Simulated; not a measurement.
# A breaking trace: H2, between Ni (111) faces with pyramids, part 5 of 7

When does the contact break, and what does it conduct before?

DFT PBE, plane waves, PAW; relaxation of a junction, electrodes held but for their tips (the session's first sound run).

So far, conductance of the junction (G₀): step 3 (transmission between the leads, displacement 0 Å) 0.843; step 5 (other starting moments, displacement 0.3 Å) 0.791; step 7 (other starting moments, displacement 0.6 Å) 0.671.

## (9) Transmission, displacement 0.9 Å

This step: DFT PBE, plane waves, PAW; transmission of a junction between electrodes.

The transmission is computed for this geometry in the same way.

File input.yaml:

```yaml
crystal:
  lattice:
    - [7.4670476093, 0.0, 0.0]
    - [3.7335238047, 6.4666529209, 0.0]
    - [0.0, 0.0, 22.8559383153]
  atoms:
    - { symbol: Ni, position: [0.722222222, 0.722222222, 0.0], spin: 0.67 }
    - { symbol: Ni, position: [0.722222222, 0.055555556, 0.0], spin: 0.67 }
    - { symbol: Ni, position: [0.722222222, 0.388888889, 0.0], spin: 0.67 }
    - { symbol: Ni, position: [0.055555556, 0.722222222, 0.0], spin: 0.67 }
    - { symbol: Ni, position: [0.0555555557, 0.0555555557, 0.0], spin: 0.67 }
    - { symbol: Ni, position: [0.0555555557, 0.3888888887, 0.0], spin: 0.67 }
    - { symbol: Ni, position: [0.388888889, 0.722222222, 0.0], spin: 0.67 }
    - { symbol: Ni, position: [0.3888888887, 0.0555555557, 0.0], spin: 0.67 }
    - { symbol: Ni, position: [0.388888889, 0.388888889, 0.0], spin: 0.67 }
    - { symbol: Ni, position: [0.8333333333, 0.8333333333, 0.088916627], spin: 0.67 }
    - { symbol: Ni, position: [0.833333333, 0.166666667, 0.088916627], spin: 0.67 }
    - { symbol: Ni, position: [0.833333333, 0.5, 0.088916627], spin: 0.67 }
    - { symbol: Ni, position: [0.166666667, 0.833333333, 0.088916627], spin: 0.67 }
    - { symbol: Ni, position: [0.1666666667, 0.1666666667, 0.088916627], spin: 0.67 }
    - { symbol: Ni, position: [0.166666667, 0.5, 0.088916627], spin: 0.67 }
    - { symbol: Ni, position: [0.5, 0.833333333, 0.088916627], spin: 0.67 }
    - { symbol: Ni, position: [0.5, 0.166666667, 0.088916627], spin: 0.67 }
    - { symbol: Ni, position: [0.5, 0.5, 0.088916627], spin: 0.67 }
    - { symbol: Ni, position: [0.9444444443, 0.9444444443, 0.177833254], spin: 0.67 }
    - { symbol: Ni, position: [0.944444444, 0.277777778, 0.177833254], spin: 0.67 }
    - { symbol: Ni, position: [0.9444444443, 0.6111111113, 0.177833254], spin: 0.67 }
    - { symbol: Ni, position: [0.277777778, 0.944444444, 0.177833254], spin: 0.67 }
    - { symbol: Ni, position: [0.277777778, 0.277777778, 0.177833254], spin: 0.67 }
    - { symbol: Ni, position: [0.277777778, 0.611111111, 0.177833254], spin: 0.67 }
    - { symbol: Ni, position: [0.6111111113, 0.9444444443, 0.177833254], spin: 0.67 }
    - { symbol: Ni, position: [0.611111111, 0.277777778, 0.177833254], spin: 0.67 }
    - { symbol: Ni, position: [0.611111111, 0.611111111, 0.177833254], spin: 0.67 }
    - { symbol: Ni, position: [0.3934533257, 0.3934533257, 0.262307963], spin: 0.9 }
    - { symbol: Ni, position: [0.7130933485, 0.3934533257, 0.262307963], spin: 0.9 }
    - { symbol: Ni, position: [0.3934533257, 0.7130933485, 0.262307963], spin: 0.9 }
    - { symbol: Ni, position: [0.5, 0.5, 0.3448483037], spin: 0.78 }
    - { symbol: H, position: [0.5, 0.5, 0.4378827117] }
    - { symbol: H, position: [0.5, 0.5, 0.4732006613] }
    - { symbol: Ni, position: [0.5, 0.5, 0.5662350693], spin: 0.78 }
    - { symbol: Ni, position: [0.6065466743, 0.6065466743, 0.64877541], spin: 0.9 }
    - { symbol: Ni, position: [0.2869066515, 0.6065466743, 0.64877541], spin: 0.9 }
    - { symbol: Ni, position: [0.6065466743, 0.2869066515, 0.64877541], spin: 0.9 }
    - { symbol: Ni, position: [0.388888889, 0.388888889, 0.733250119], spin: 0.67 }
    - { symbol: Ni, position: [0.388888889, 0.722222222, 0.733250119], spin: 0.67 }
    - { symbol: Ni, position: [0.3888888887, 0.0555555557, 0.733250119], spin: 0.67 }
    - { symbol: Ni, position: [0.722222222, 0.388888889, 0.733250119], spin: 0.67 }
    - { symbol: Ni, position: [0.722222222, 0.722222222, 0.733250119], spin: 0.67 }
    - { symbol: Ni, position: [0.722222222, 0.055555556, 0.733250119], spin: 0.67 }
    - { symbol: Ni, position: [0.0555555557, 0.3888888887, 0.733250119], spin: 0.67 }
    - { symbol: Ni, position: [0.055555556, 0.722222222, 0.733250119], spin: 0.67 }
    - { symbol: Ni, position: [0.0555555557, 0.0555555557, 0.733250119], spin: 0.67 }
    - { symbol: Ni, position: [0.5, 0.5, 0.822166746], spin: 0.67 }
    - { symbol: Ni, position: [0.5, 0.833333333, 0.822166746], spin: 0.67 }
    - { symbol: Ni, position: [0.5, 0.166666667, 0.822166746], spin: 0.67 }
    - { symbol: Ni, position: [0.833333333, 0.5, 0.822166746], spin: 0.67 }
    - { symbol: Ni, position: [0.8333333333, 0.8333333333, 0.822166746], spin: 0.67 }
    - { symbol: Ni, position: [0.833333333, 0.166666667, 0.822166746], spin: 0.67 }
    - { symbol: Ni, position: [0.166666667, 0.5, 0.822166746], spin: 0.67 }
    - { symbol: Ni, position: [0.166666667, 0.833333333, 0.822166746], spin: 0.67 }
    - { symbol: Ni, position: [0.1666666667, 0.1666666667, 0.822166746], spin: 0.67 }
    - { symbol: Ni, position: [0.611111111, 0.611111111, 0.911083373], spin: 0.67 }
    - { symbol: Ni, position: [0.6111111113, 0.9444444443, 0.911083373], spin: 0.67 }
    - { symbol: Ni, position: [0.611111111, 0.277777778, 0.911083373], spin: 0.67 }
    - { symbol: Ni, position: [0.9444444443, 0.6111111113, 0.911083373], spin: 0.67 }
    - { symbol: Ni, position: [0.9444444443, 0.9444444443, 0.911083373], spin: 0.67 }
    - { symbol: Ni, position: [0.944444444, 0.277777778, 0.911083373], spin: 0.67 }
    - { symbol: Ni, position: [0.277777778, 0.611111111, 0.911083373], spin: 0.67 }
    - { symbol: Ni, position: [0.277777778, 0.944444444, 0.911083373], spin: 0.67 }
    - { symbol: Ni, position: [0.277777778, 0.277777778, 0.911083373], spin: 0.67 }
magnetization:
  spin_polarized: true
kpoints:
  mp_grid: { grid: [4, 4, 1] }
scf:
  occupations: { method: fermi_dirac, width: 0.1 }
hamiltonian:
  xc: pbe
output:
  transmission:
    leads: [[55, 0]]
    e_range: [-0.42, 0.42]
    de: 0.035
    kmesh: [4, 4]
  write_potential: true
  write_density: true
  volumetric_format: npy
```

Run with:

```console
$ dft run input.yaml --threads 16 --pin off --max-ram 61440MiB --backend cuda --events-out ev --progress --plain --runs-dir out --max-vram 78GiB
```

Numbers of over 12 decimals in the logs are rounded to 6 here.

Output:

```text
[...]
Crystal: 64 atoms, lattice volume = 1103.640 Å³
Basis set: ecut = 420 eV, 21593 PW (Γ)
Bands: 697, of which v1, the nominal top of the filled ones, is band 559 counted from 1 (558 counted from 0)
Symmetry: 12 space group operations
[...]
k-points: 4 of 16
[...]
Starting moments: Σ|m| = 43.14 μB on 62 of 64 sites
[...]
SCF converged after 36 iterations
[...]
--- Transmission ---
  basis      : 421 plane waves across, 34 finite elements along
  points     : 4, standing for a mesh of 4 x 4
  on the GPU : 4 up, 4 down of these points
[...]
filled         : 5.4 meV under the level at which it is neutral
    channels       : 5.812500e0 up, 1.400000e1 down
[...]
junction   : crystal 0 to crystal 0, -0.33 to 20.50 Å
    transmission   : 4.154965e-1 up, 5.367804e-1 down
[...]
resistance     : 1.2085e-2 Ω µm² beyond half of each lead's own
```

Wall time 2.9 min (1 × NVIDIA GB200 with 16 threads of Arm Neoverse V2, shared host); peak memory 5.5 GiB.

The conductance is 0.488 G₀. The conductance is 0.73 times that of the last run that gave one. The lead's Hamiltonian steps by 17.7 meV, which the program lets pass, though it counts in the error estimate. The largest term of the program's error estimate is 62 %, from band edges of the leads and from resonances.

## (10) Relaxing the junction, displacement 1.3 Å

This step: DFT PBE, plane waves, PAW; relaxation of a junction, electrodes held but for their tips.

The electrodes are moved to a displacement of 1.3 Å, starting from the last relaxed geometry, with the added length put in thirds behind each tip atom and into one gap between the tips; the free atoms then relax.

The cell differs from the one that the last finished run ended in (c 22.856 → 23.256 Å).

File input.yaml:

```yaml
crystal:
  lattice:
    - [7.4670476093, 0.0, 0.0]
    - [3.7335238047, 6.4666529209, 0.0]
    - [0.0, 0.0, 23.2559383153]
  atoms:
    - { symbol: Ni, position: [0.722222222, 0.722222222, 0.0], spin: 0.66 }
    - { symbol: Ni, position: [0.722222222, 0.055555556, 0.0], spin: 0.66 }
    - { symbol: Ni, position: [0.722222222, 0.388888889, 0.0], spin: 0.66 }
    - { symbol: Ni, position: [0.055555556, 0.722222222, 0.0], spin: 0.66 }
    - { symbol: Ni, position: [0.055555556, 0.055555556, 0.0], spin: 0.64 }
    - { symbol: Ni, position: [0.055555556, 0.388888889, 0.0], spin: 0.64 }
    - { symbol: Ni, position: [0.388888889, 0.722222222, 0.0], spin: 0.66 }
    - { symbol: Ni, position: [0.388888889, 0.055555556, 0.0], spin: 0.64 }
    - { symbol: Ni, position: [0.388888889, 0.388888889, 0.0], spin: 0.66 }
    - { symbol: Ni, position: [0.833333333, 0.833333333, 0.087387269], spin: 0.68 }
    - { symbol: Ni, position: [0.833333333, 0.166666667, 0.087387269], spin: 0.67 }
    - { symbol: Ni, position: [0.833333333, 0.5, 0.087387269], spin: 0.67 }
    - { symbol: Ni, position: [0.166666667, 0.833333333, 0.087387269], spin: 0.67 }
    - { symbol: Ni, position: [0.166666667, 0.166666667, 0.087387269], spin: 0.64 }
    - { symbol: Ni, position: [0.166666667, 0.5, 0.087387269], spin: 0.67 }
    - { symbol: Ni, position: [0.5, 0.833333333, 0.087387269], spin: 0.67 }
    - { symbol: Ni, position: [0.5, 0.166666667, 0.087387269], spin: 0.67 }
    - { symbol: Ni, position: [0.5, 0.5, 0.087387269], spin: 0.68 }
    - { symbol: Ni, position: [0.944444444, 0.944444444, 0.174774538], spin: 0.73 }
    - { symbol: Ni, position: [0.944444444, 0.277777778, 0.174774538], spin: 0.67 }
    - { symbol: Ni, position: [0.944444444, 0.611111111, 0.174774538], spin: 0.73 }
    - { symbol: Ni, position: [0.277777778, 0.944444444, 0.174774538], spin: 0.67 }
    - { symbol: Ni, position: [0.277777778, 0.277777778, 0.174774538], spin: 0.67 }
    - { symbol: Ni, position: [0.277777778, 0.611111111, 0.174774538], spin: 0.69 }
    - { symbol: Ni, position: [0.611111111, 0.944444444, 0.174774538], spin: 0.73 }
    - { symbol: Ni, position: [0.611111111, 0.277777778, 0.174774538], spin: 0.69 }
    - { symbol: Ni, position: [0.611111111, 0.611111111, 0.174774538], spin: 0.69 }
    - { symbol: Ni, position: [0.393453326, 0.393453326, 0.25779629], spin: 0.9 }
    - { symbol: Ni, position: [0.713093349, 0.393453326, 0.25779629], spin: 0.9 }
    - { symbol: Ni, position: [0.393453326, 0.713093349, 0.25779629], spin: 0.9 }
    - { symbol: Ni, position: [0.5, 0.5, 0.344650247], spin: 0.78 }
    - { symbol: H, position: [0.5, 0.5, 0.436084472] }
    - { symbol: H, position: [0.5, 0.5, 0.476528259] }
    - { symbol: Ni, position: [0.5, 0.5, 0.567962483], spin: 0.78 }
    - { symbol: Ni, position: [0.606546674, 0.606546674, 0.654816441], spin: 0.9 }
    - { symbol: Ni, position: [0.286906651, 0.606546674, 0.654816441], spin: 0.9 }
    - { symbol: Ni, position: [0.606546674, 0.286906651, 0.654816441], spin: 0.9 }
    - { symbol: Ni, position: [0.388888889, 0.388888889, 0.737838192], spin: 0.69 }
    - { symbol: Ni, position: [0.388888889, 0.722222222, 0.737838192], spin: 0.69 }
    - { symbol: Ni, position: [0.388888889, 0.055555556, 0.737838192], spin: 0.73 }
    - { symbol: Ni, position: [0.722222222, 0.388888889, 0.737838192], spin: 0.69 }
    - { symbol: Ni, position: [0.722222222, 0.722222222, 0.737838192], spin: 0.67 }
    - { symbol: Ni, position: [0.722222222, 0.055555556, 0.737838192], spin: 0.67 }
    - { symbol: Ni, position: [0.055555556, 0.388888889, 0.737838192], spin: 0.73 }
    - { symbol: Ni, position: [0.055555556, 0.722222222, 0.737838192], spin: 0.67 }
    - { symbol: Ni, position: [0.055555556, 0.055555556, 0.737838192], spin: 0.73 }
    - { symbol: Ni, position: [0.5, 0.5, 0.825225462], spin: 0.68 }
    - { symbol: Ni, position: [0.5, 0.833333333, 0.825225462], spin: 0.67 }
    - { symbol: Ni, position: [0.5, 0.166666667, 0.825225462], spin: 0.67 }
    - { symbol: Ni, position: [0.833333333, 0.5, 0.825225462], spin: 0.67 }
    - { symbol: Ni, position: [0.833333333, 0.833333333, 0.825225462], spin: 0.64 }
    - { symbol: Ni, position: [0.833333333, 0.166666667, 0.825225462], spin: 0.67 }
    - { symbol: Ni, position: [0.166666667, 0.5, 0.825225462], spin: 0.67 }
    - { symbol: Ni, position: [0.166666667, 0.833333333, 0.825225462], spin: 0.67 }
    - { symbol: Ni, position: [0.166666667, 0.166666667, 0.825225462], spin: 0.68 }
    - { symbol: Ni, position: [0.611111111, 0.611111111, 0.912612731], spin: 0.66 }
    - { symbol: Ni, position: [0.611111111, 0.944444444, 0.912612731], spin: 0.64 }
    - { symbol: Ni, position: [0.611111111, 0.277777778, 0.912612731], spin: 0.66 }
    - { symbol: Ni, position: [0.944444444, 0.611111111, 0.912612731], spin: 0.64 }
    - { symbol: Ni, position: [0.944444444, 0.944444444, 0.912612731], spin: 0.64 }
    - { symbol: Ni, position: [0.944444444, 0.277777778, 0.912612731], spin: 0.66 }
    - { symbol: Ni, position: [0.277777778, 0.611111111, 0.912612731], spin: 0.66 }
    - { symbol: Ni, position: [0.277777778, 0.944444444, 0.912612731], spin: 0.66 }
    - { symbol: Ni, position: [0.277777778, 0.277777778, 0.912612731], spin: 0.66 }
magnetization:
  spin_polarized: true
kpoints:
  mp_grid: { grid: [2, 2, 1] }
scf:
  occupations: { method: fermi_dirac, width: 0.1 }
hamiltonian:
  xc: pbe
relax:
  constraints:
    - { sites: [0, 1, 2, 3, 4, 5, 6, 7, 8, 9, 10, 11, 12, 13, 14, 15, 16, 17, 18, 19, 20, 21, 22, 23, 24, 25, 26, 37, 38, 39, 40, 41, 42, 43, 44, 45, 46, 47, 48, 49, 50, 51, 52, 53, 54, 55, 56, 57, 58, 59, 60, 61, 62, 63] }
  f_tol: 0.05
  max_steps: 45
```

Output:

```text
[...]
Crystal: 64 atoms, lattice volume = 1122.955 Å³
Basis set: ecut = 420 eV, 21941 PW (Γ), exchange–correlation on 100×100×320 points (8 copies of the dense FFT grid, shifted against one another)
Bands: 697, of which v1, the nominal top of the filled ones, is band 559 counted from 1 (558 counted from 0)
Symmetry: 12 space group operations
[...]
k-points: 2 of 4
[...]
Starting moments: Σ|m| = 43.3 μB on 62 of 64 sites
[...]
- { symbol: Ni, position: [0.388889, 0.388888889, -1.562499787758145e-10] }
    - { symbol: Ni, position: [0.833333, 0.833333, 0.087387] }
    - { symbol: Ni, position: [0.833333333, 0.166667, 0.087387] }
[...]
- { symbol: H, position: [0.5, 0.5, 0.439541] }
    - { symbol: H, position: [0.5, 0.5, 0.473072] }
[...]
- { symbol: Ni, position: [0.944444444, 0.277777778, 0.912613] }
    - { symbol: Ni, position: [0.277778, 0.611111, 0.912613] }
    - { symbol: Ni, position: [0.277778, 0.944444, 0.912613] }
    - { symbol: Ni, position: [0.277778, 0.277777778, 0.912613] }
[key lines of the parts left out:]
SCF converged after 16 iterations
```

The job ended after 39 s (1 × NVIDIA GB200 with 16 threads; peak memory 1.9 GiB).

The largest force component on a free atom ends at 0.002 eV/Å, under the limit of 0.05. The apex atoms end 5.50 Å apart, and their nearest bridge atoms lie at 2.36 Å (Ni–H) and 2.36 Å (Ni–H).

(Part 5 of 7 ends here.)

[Logs are printed without paths, hosts, clocks, repeated set-up lines and the standing remarks that a program may print on its own settings, such as how far it seeks lower states.]

[Hosts, paths, dates, database ids (printed as entryN), source tags and the programs' standing remarks are cut or masked in the printed files.]
